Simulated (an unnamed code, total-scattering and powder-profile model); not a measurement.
**What does this PDF say?**

The sample is crystalline KAl3. Simulated PDF in the usual small-box form: Gaussian pair peaks weighted by bi bj/⟨b⟩² (atomic numbers for X-rays), the baseline −4πρ₀r, resolution damping and a Fourier cut at Qmax. Settings: X-ray weights (bi = Z), Uiso K 0.0087, Al 0.0102 Å², Qmax 22 Å⁻¹, Qdamp 0.04 Å⁻¹, Qbroad 0 Å⁻¹, δ₂ 1 Å², r up to 12.0 Å.

```text
 1.00  -0.58   1.20  -0.71   1.40  -0.81   1.60  -0.92
 1.80  -1.06   2.00  -1.18   2.20  -1.27   2.40  -1.35
 2.60  -0.51   2.80   1.25   3.00   2.99   3.20   3.37
 3.40   1.10   3.60  -0.05   3.80  -1.99   4.00  -1.53
 4.20  -0.55   4.40  -1.67   4.60  -0.72   4.80  -1.25
 5.00  -1.17   5.20   2.41   5.40   3.10   5.60   1.68
 5.80  -0.29   6.00   0.81   6.20   0.15   6.40  -2.18
 6.60  -2.30   6.80  -0.11   7.00  -0.61   7.20  -0.36
 7.40   1.37   7.60  -0.37   7.80  -1.81   8.00   2.06
 8.20   4.91   8.40   1.47   8.60  -0.85   8.80  -2.54
 9.00  -3.93   9.20  -1.43   9.40   0.60   9.60   1.58
 9.80   1.45  10.00  -1.18  10.20   0.35  10.40   0.24
10.60   2.41  10.80   0.57  11.00  -2.74  11.20   0.43
11.40   0.15  11.60  -1.56  11.80  -1.38  12.00   2.48
```
(pairs of r in Å and G in Å⁻²)

**Question.** Assign the peaks at low r and give the coordination.

| maximum (Å) | G (Å⁻²) | heaviest pairs near it |
| --- | --- | --- |
| 3.11 | 4.4 | Al–Al 3.117 Å, 6 per Al on average; K–K 3.117 Å, 6 per K on average |
| 4.18 | -0.5 | Al–Al 4.178 to 4.244 Å, 4.7 per Al on average |

Weights bi bj/⟨b⟩² an atom pair: K–K 1.72, K–Al 1.17, Al–Al 0.80.

Further pairs under 3.3 Å, not among the heaviest above: Al–Al 2.782 Å, 4 per Al.

Below the shortest distance G follows −4πρ₀r with ρ₀ = 0.0466 Å⁻³, a slope of -0.586 Å⁻³. The cut at Qmax adds ripples of period 2π/Qmax = 0.29 Å.

The structure:

Space group P-6m2 (no. 187), a = 3.1166 Å, c = 10.2055 Å.

```
site  atom    x    y       z
  1a     K    0    0       0
  2i    Al  2/3  1/3  0.7079
  1b    Al    0    0     1/2
```

A made-up structure: cell and coordinates come from a r2SCAN relaxation of a made-up starting structure.

Measured cost: 34 s on 4 threads of Arm Neoverse N1, shared host (unnamed code, cell relaxation, r2SCAN, KAl3, 4 atoms, k-mesh 9×9×3, cutoff 500 eV).

[Logs are printed without paths, hosts, clocks, repeated set-up lines and the standing remarks that a program may print on its own settings, such as how far it seeks lower states.]

[A formula made up here can match a known compound.]
